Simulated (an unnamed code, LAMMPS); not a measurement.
# Amorphous 35La2O3-65GeO2 (mol %) (96 atoms): geometry optimisation, part 2 of 3

Aim: bring amorphous 35La2O3-65GeO2 (mol %) (96 atoms) to a nearby minimum of the energy and see what moves.

unnamed code; Kohn-Sham DFT, PBE, PAW (set soft_2), plane waves.

The cell: 18 La, 17 Ge and 61 O. The quench rate of 50 K/ps far exceeds what a furnace or splat quench reaches. The network of bonds at the start is that of the classical potential that made the cell. Sampling is at Γ alone, for a cell whose shortest periodic width is 12 Å. Spin–orbit coupling is left out.

So far. Step 3 (Single point at the start): Neighbours are counted within 3.19 Å (O-La), 2.27 Å (O-Ge).

**4. Relaxation**

The atoms are relaxed in the fixed cell, aiming at the force tolerance of the input.

File input.yaml:

```yaml
crystal:
  lattice:
    - [11.70239, 0.0, 0.0]
    - [0.0, 11.70239, 0.0]
    - [0.0, 0.0, 11.70239]
  atoms:
    [... the 96 atom lines of step 3 ...]
kpoints:
  mp_grid: { grid: [1, 1, 1] }
hamiltonian:
  xc: pbe
scf:
  occupations: { method: gaussian, width: 0.05 }
output:
  forces: true
relax:
  f_tol: 0.05
  max_steps: 120
```

Started as:

```bash
$ dft run input.yaml --threads 8 --pin off --max-ram 15872MiB --backend cpu --events-out ev --progress --plain --runs-dir out
```

Numbers of over 12 decimals in the logs are rounded to 6 here.

The log of the run:

```text
[...]
Crystal: 96 atoms, lattice volume = 1602.595 Å³
Basis set: ecut = 420 eV, 31439 PW (Γ), exchange–correlation on 160×160×160 points (8 copies of the dense FFT grid, shifted against one another)
Bands: 497, of which v1, the nominal top of the filled ones, is band 401 counted from 1 (400 counted from 0)
Symmetry: 1 space group operations
[...]
k-points: 1
[...]
SCF iter   1: F=—  HF=-220210.361545 eV  |F-HF|=—  |Δ(HF+E_count)|=         —  Δρ=3.12e-3  dr2=1.72e-1  ethr=1.77e-3  ⟨swp⟩=5.0  Hψ=2000  notcnv=0
[...]
SCF iter   6: F=-220210.360755 eV  HF=-220210.360746 eV  |F-HF|=9.39e-6  |Δ(HF+E_count)|=   6.98e-5  Δρ=4.61e-5  dr2=3.77e-5  ethr=7.79e-9  ⟨swp⟩=3.0  Hψ=1805  notcnv=0
SCF 1 converged in 6 iterations: F = -220210.360755 eV  dr2 = 3.77e-5
[...]
relax step   1: F+E_penalty+E_count = -220210.36075547 eV  Δ(F+E_penalty+E_count) = +0.000e0 eV  max|allowed force component| = 1.706e0 eV/Å  Δτ_max = 0.0000 Å  (6 SCF iters, dr2 threshold 6.25e-5 eV, accepted)
[...]
relax step   2: F+E_penalty+E_count = -220212.86833524 eV  Δ(F+E_penalty+E_count) = -2.508e0 eV  max|allowed force component| = 1.853e0 eV/Å  Δτ_max = 0.1954 Å  (8 SCF iters, dr2 threshold 1.00e-4 eV, accepted)
[...]
relax step   3: F+E_penalty+E_count = -220214.12165367 eV  Δ(F+E_penalty+E_count) = -1.253e0 eV  max|allowed force component| = 6.503e-1 eV/Å  Δτ_max = 0.1192 Å  (7 SCF iters, dr2 threshold 1.00e-4 eV, accepted)
relax step   4: F+E_penalty+E_count = -220214.93180600 eV  Δ(F+E_penalty+E_count) = -8.102e-1 eV  max|allowed force component| = 4.550e-1 eV/Å  Δτ_max = 0.2000 Å  (7 SCF iters, dr2 threshold 5.21e-5 eV, accepted)
relax step   5: F+E_penalty+E_count = -220215.35926466 eV  Δ(F+E_penalty+E_count) = -4.275e-1 eV  max|allowed force component| = 2.552e-1 eV/Å  Δτ_max = 0.1949 Å  (8 SCF iters, dr2 threshold 2.55e-5 eV, accepted)
relax step   6: F+E_penalty+E_count = -220215.57473517 eV  Δ(F+E_penalty+E_count) = -2.155e-1 eV  max|allowed force component| = 2.600e-1 eV/Å  Δτ_max = 0.2000 Å  (7 SCF iters, dr2 threshold 2.05e-5 eV, accepted)
relax step   7: F+E_penalty+E_count = -220215.81715472 eV  Δ(F+E_penalty+E_count) = -2.424e-1 eV  max|allowed force component| = 2.640e-1 eV/Å  Δτ_max = 0.1908 Å  (7 SCF iters, dr2 threshold 2.13e-5 eV, accepted)
relax step   8: F+E_penalty+E_count = -220215.98580273 eV  Δ(F+E_penalty+E_count) = -1.686e-1 eV  max|allowed force component| = 2.348e-1 eV/Å  Δτ_max = 0.1951 Å  (6 SCF iters, dr2 threshold 6.97e-5 eV, accepted)
relax step   9: F+E_penalty+E_count = -220216.05425498 eV  Δ(F+E_penalty+E_count) = -6.845e-2 eV  max|allowed force component| = 6.126e-1 eV/Å  Δτ_max = 0.1953 Å  (7 SCF iters, dr2 threshold 4.36e-5 eV, accepted)
relax step  10: F+E_penalty+E_count = -220216.27128386 eV  Δ(F+E_penalty+E_count) = -2.170e-1 eV  max|allowed force component| = 2.310e-1 eV/Å  Δτ_max = 0.2000 Å  (7 SCF iters, dr2 threshold 1.00e-4 eV, accepted)
relax step  11: F+E_penalty+E_count = -220216.30807460 eV  Δ(F+E_penalty+E_count) = -3.679e-2 eV  max|allowed force component| = 5.506e-1 eV/Å  Δτ_max = 0.2000 Å  (9 SCF iters, dr2 threshold 7.59e-6 eV, accepted)
relax step  12: F+E_penalty+E_count = -220216.36444168 eV  Δ(F+E_penalty+E_count) = -5.637e-2 eV  max|allowed force component| = 3.586e-1 eV/Å  Δτ_max = 0.0577 Å  (6 SCF iters, dr2 threshold 4.31e-5 eV, accepted)
relax step  13: F+E_penalty+E_count = -220216.42193001 eV  Δ(F+E_penalty+E_count) = -5.749e-2 eV  max|allowed force component| = 1.750e-1 eV/Å  Δτ_max = 0.2000 Å  (7 SCF iters, dr2 threshold 5.45e-5 eV, accepted)
relax step  14: F+E_penalty+E_count = -220216.44523190 eV  Δ(F+E_penalty+E_count) = -2.330e-2 eV  max|allowed force component| = 3.063e-1 eV/Å  Δτ_max = 0.1032 Å  (7 SCF iters, dr2 threshold 7.29e-6 eV, accepted)
relax step  15: F+E_penalty+E_count = -220216.46099554 eV  Δ(F+E_penalty+E_count) = -1.576e-2 eV  max|allowed force component| = 2.218e-1 eV/Å  Δτ_max = 0.2000 Å  (7 SCF iters, dr2 threshold 2.23e-5 eV, accepted)
relax step  16: F+E_penalty+E_count = -220216.48909754 eV  Δ(F+E_penalty+E_count) = -2.810e-2 eV  max|allowed force component| = 1.996e-1 eV/Å  Δτ_max = 0.2000 Å  (7 SCF iters, dr2 threshold 2.58e-5 eV, accepted)
relax step  17: F+E_penalty+E_count = -220216.45164600 eV  Δ(F+E_penalty+E_count) = +3.745e-2 eV  max|allowed force component| = 2.994e-1 eV/Å  Δτ_max = 0.2000 Å  (7 SCF iters, dr2 threshold 2.09e-5 eV, rejected (line search))
relax step  18: F+E_penalty+E_count = -220216.51316060 eV  Δ(F+E_penalty+E_count) = -2.406e-2 eV  max|allowed force component| = 7.919e-2 eV/Å  Δτ_max = 0.0889 Å  (10 SCF iters, accepted)
relax step  19: F+E_penalty+E_count = -220216.51410925 eV  Δ(F+E_penalty+E_count) = -9.486e-4 eV  max|allowed force component| = 5.613e-2 eV/Å  Δτ_max = 0.0876 Å  (9 SCF iters, accepted)
relax step  20: F+E_penalty+E_count = -220216.51767279 eV  Δ(F+E_penalty+E_count) = -3.564e-3 eV  max|allowed force component| = 5.410e-2 eV/Å  Δτ_max = 0.0493 Å  (9 SCF iters, accepted)
[...]
relax step  21: F+E_penalty+E_count = -220216.51891813 eV  Δ(F+E_penalty+E_count) = -1.245e-3 eV  max|allowed force component| = 2.048e-2 eV/Å  Δτ_max = 0.0199 Å  (8 SCF iters, accepted)
SCF converged after 8 iterations
Free energy (F): -220216.518918 eV
[...]
Internal energy: -220216.518918 eV  (E = F + TS)
E sigma→0 (E₀):  -220216.518918 eV
Fermi energy:    7.511557 eV
[...]
--- Forces (eV/Å), atoms counted from 1 ---
  atom   1  La    -0.00098084     0.00003114     0.00188279
  atom   2  La     0.00151042     0.00508274     0.00349893
  atom   3  La    -0.00109140    -0.00068649     0.00004338
  atom   4  La    -0.00341992    -0.00268622    -0.01176436
  atom   5  La     0.00265765     0.00040094     0.00022406
  atom   6  La    -0.00074021     0.00088863     0.00078011
  atom   7  La    -0.00026538     0.00448649    -0.00528393
  atom   8  La     0.00172248     0.00134856    -0.00056180
  atom   9  La     0.00491850    -0.01111079     0.00373084
  atom  10  La    -0.00150161     0.00264783     0.00436324
  atom  11  La    -0.00397992     0.00375848    -0.00679204
  atom  12  La     0.00014714     0.00690031     0.00281528
  atom  13  La    -0.01040038    -0.00552985     0.00450948
  atom  14  La     0.00174846     0.00248128     0.00074445
[...]
atom  95  O      0.00550475    -0.00274627     0.00029939
  atom  96  O     -0.00162650    -0.00128748    -0.00283232
  max |Σ_I F_I| component: 3.01e-5 eV/Å
--- Relaxed structure (21 steps of the walk, 20 accepted, 0 SCFs on fresh bases) ---
  F+E_penalty+E_count = -220216.51891813 eV   max|allowed force component| = 2.048e-2 eV/Å
  atoms:
    - { symbol: La, position: [0.472508, 0.628657, 0.709750] }
    - { symbol: La, position: [0.125589, 0.361663, 0.00359333] }
    - { symbol: La, position: [0.438681, 0.453646, 0.098556] }
    - { symbol: La, position: [0.485517, 0.727132, 0.309727] }
[...]
- { symbol: O, position: [0.781565, 0.948517, 0.184262] }
```

It took 2.9 min on 8 threads of Arm Neoverse V2, shared host; peak memory 2.4 GiB; 22 min of CPU time.

The steps of the relaxation:

```tsv
step	energy less that of the first step (eV)	largest force component (eV/Å)
1	0.0000	1.7063
2	-2.5076	1.8530
3	-3.7609	0.6503
4	-4.5711	0.4550
5	-4.9985	0.2552
6	-5.2140	0.2600
7	-5.4564	0.2640
8	-5.6250	0.2348
9	-5.6935	0.6126
10	-5.9105	0.2310
11	-5.9473	0.5506
12	-6.0037	0.3586
13	-6.0612	0.1750
14	-6.0845	0.3063
15	-6.1002	0.2218
16	-6.1283	0.1996
17	-6.0909	0.2994
18	-6.1524	0.0792
19	-6.1534	0.0561
20	-6.1569	0.0541
21	-6.1582	0.0205
```

Relaxation step 17 was tried and not accepted.

The atoms that moved most (Å):

```tsv
atom	dx	dy	dz	length
O74	-0.446	-0.637	1.019	1.282
O68	0.510	-1.088	0.382	1.261
O67	-0.464	0.852	-0.492	1.088
O43	0.063	-0.941	-0.142	0.954
La4	0.147	-0.671	0.583	0.901
O85	0.107	-0.758	-0.097	0.771
Ge25	0.078	-0.307	0.677	0.747
O47	0.326	-0.378	-0.519	0.720
```

The relaxation changed the energy by -64.1 meV/atom, and atoms moved by 0.50 Å r.m.s., 1.3 Å at most.

**5. Distances and neighbours after relaxation**

Bonds before and after, by the cutoffs listed below:

```tsv
pair	bonds before	bonds after	mean before (Å)	mean after (Å)	spread before (Å)	spread after (Å)
O-La	110	122	2.521	2.552	0.214	0.222
O-Ge	71	69	1.773	1.794	0.072	0.044
```

Density 4.88 g/cm³, 16.69 Å³ an atom.

g(r), total and by pair (bins of 0.2 Å):

```tsv
r (Å)	total	O-O	O-La	O-Ge	La-La	La-Ge	Ge-Ge
1.70	2.04	0.00	0.00	9.10	0.00	0.00	0.00
1.90	0.94	0.00	0.00	4.17	0.00	0.00	0.00
2.10	0.00	0.00	0.00	0.00	0.00	0.00	0.00
2.30	0.84	0.00	3.52	0.00	0.00	0.00	0.00
2.50	1.34	0.11	5.45	0.00	0.00	0.00	0.00
2.70	0.90	1.43	1.13	0.16	0.00	0.00	0.57
2.90	1.21	2.57	0.48	0.22	0.00	0.00	0.50
3.10	1.41	2.91	0.43	0.26	0.00	0.41	1.37
3.30	0.82	1.10	0.16	0.28	0.00	2.85	2.88
3.50	0.73	0.91	0.24	0.91	0.00	1.33	0.35
3.70	0.91	0.70	0.42	1.10	2.27	2.84	0.33
3.90	1.07	0.68	0.68	1.14	3.83	3.29	0.87
4.10	1.00	0.70	0.82	1.34	2.07	1.76	1.03
4.30	0.98	0.69	1.09	1.41	1.52	0.67	0.97
4.50	1.04	0.84	1.14	1.50	1.17	0.21	1.07
4.70	1.09	1.00	1.43	1.20	0.73	0.47	0.61
4.90	1.15	1.01	1.67	1.04	0.84	0.96	0.37
5.10	0.93	0.95	1.19	0.68	0.61	0.79	1.18
5.30	1.01	1.15	1.12	0.85	0.28	0.81	0.94
5.50	1.00	1.11	1.03	0.99	0.39	0.62	1.00
5.70	0.97	1.14	0.79	0.94	0.36	0.77	1.37
```

Bonds by pair of elements; cutoffs follow the first minimum of g(r), held within bounds set by covalent radii, and pairs that aren't listed don't count as bonded:

```tsv
pair A-B	cutoff (Å)	bonds	mean length (Å)	spread (Å)	shortest (Å)	B about A	A about B
O-La	3.33	122	2.55	0.222	2.24	2	6.78
O-Ge	2.27	69	1.79	0.044	1.71	1.13	4.06
```

How many atoms have how many bonded neighbours:

```tsv
element	mean	2	3	4	5	6	7	8
Ge	4.06	0	0	16	1	0	0	0
La	6.78	0	0	0	0	7	8	3
O	3.13	7	39	15	0	0	0	0
```

Bond angles, per cent of each kind in bins of 5°:

```tsv
angle (°)	O-La-O	Ge-O-La	O-Ge-O	La-O-La	Ge-O-Ge
50–55	0.3	0.0	0.0	0.0	0.0
55–60	2.0	0.0	0.0	0.0	0.0
60–65	5.3	0.0	0.0	0.0	0.0
65–70	6.2	0.0	0.0	0.0	0.0
70–75	10.6	0.9	0.0	0.0	0.0
75–80	10.9	0.9	0.0	1.1	0.0
80–85	7.3	1.8	0.9	2.3	0.0
85–90	5.9	3.6	2.8	2.3	0.0
90–95	3.6	9.8	5.7	9.1	7.1
95–100	4.5	10.7	11.3	15.9	7.1
100–105	3.1	8.9	18.9	15.9	0.0
105–110	3.4	5.4	17.0	11.4	7.1
110–115	4.2	5.4	13.2	12.5	7.1
115–120	3.6	5.4	14.2	9.1	7.1
120–125	3.1	11.6	14.2	4.5	14.3
125–130	2.8	8.9	0.0	1.1	21.4
130–135	4.8	4.5	0.0	6.8	21.4
135–140	5.3	8.0	0.0	4.5	0.0
140–145	3.1	5.4	0.0	2.3	0.0
145–150	3.4	3.6	0.0	1.1	7.1
150–155	2.2	2.7	0.9	0.0	0.0
155–160	1.7	1.8	0.0	0.0	0.0
160–165	1.7	0.0	0.0	0.0	0.0
165–170	0.3	0.9	0.9	0.0	0.0
170–175	0.6	0.0	0.0	0.0	0.0
175–180	0.3	0.0	0.0	0.0	0.0
```

Bond angles (no mean is given where the spread exceeds 20°):

```tsv
angle	count	mean (°)	spread (°)
O-La-O	357	-	-
Ge-O-La	112	-	-
O-Ge-O	106	109	12
La-O-La	88	109	15
Ge-O-Ge	14	121	14.1
```

Oxygen atoms by the number of network formers (Si, P, Ge, B, Al, As, Ga) bound to them:

```tsv
network formers bound to O	O atoms	per cent
0	6	9.8
1	41	67.2
2	14	23
```

Network units: each former by its oxygen neighbours and how many of them bridge to another former:

```tsv
former	O neighbours	bridging O	atoms
Ge	4	0	2
Ge	4	1	5
Ge	4	2	8
Ge	4	3	1
Ge	5	4	1
```

Bond length by coordination (bonds to H left out):

```tsv
element	coordination	atoms	mean bond length (Å)
Ge	4	16	1.79
Ge	5	1	1.89
La	6	7	2.5
La	7	8	2.57
La	8	3	2.59
O	2	7	1.93
O	3	39	2.23
O	4	15	2.45
```

By these cutoffs 94 % of Ge atoms have 4, 44 % of La atoms have 7 and 64 % of O atoms have 3 bonded neighbours. Counting bonds to Ge alone, not to La, 23 % of the oxygens join two of these atoms and 67 % one; 10 % join none. The commonest Ge unit has 4 oxygens, 2 of them shared with other formers (8 of 17 atoms).

(Continued in part 3 of 3.)

[Logs are printed without paths, hosts, clocks, repeated set-up lines and the standing remarks that a program may print on its own settings, such as how far it seeks lower states.]

[Hosts, paths, dates, database ids (printed as entryN), source tags and the programs' standing remarks are cut or masked in the printed files.]
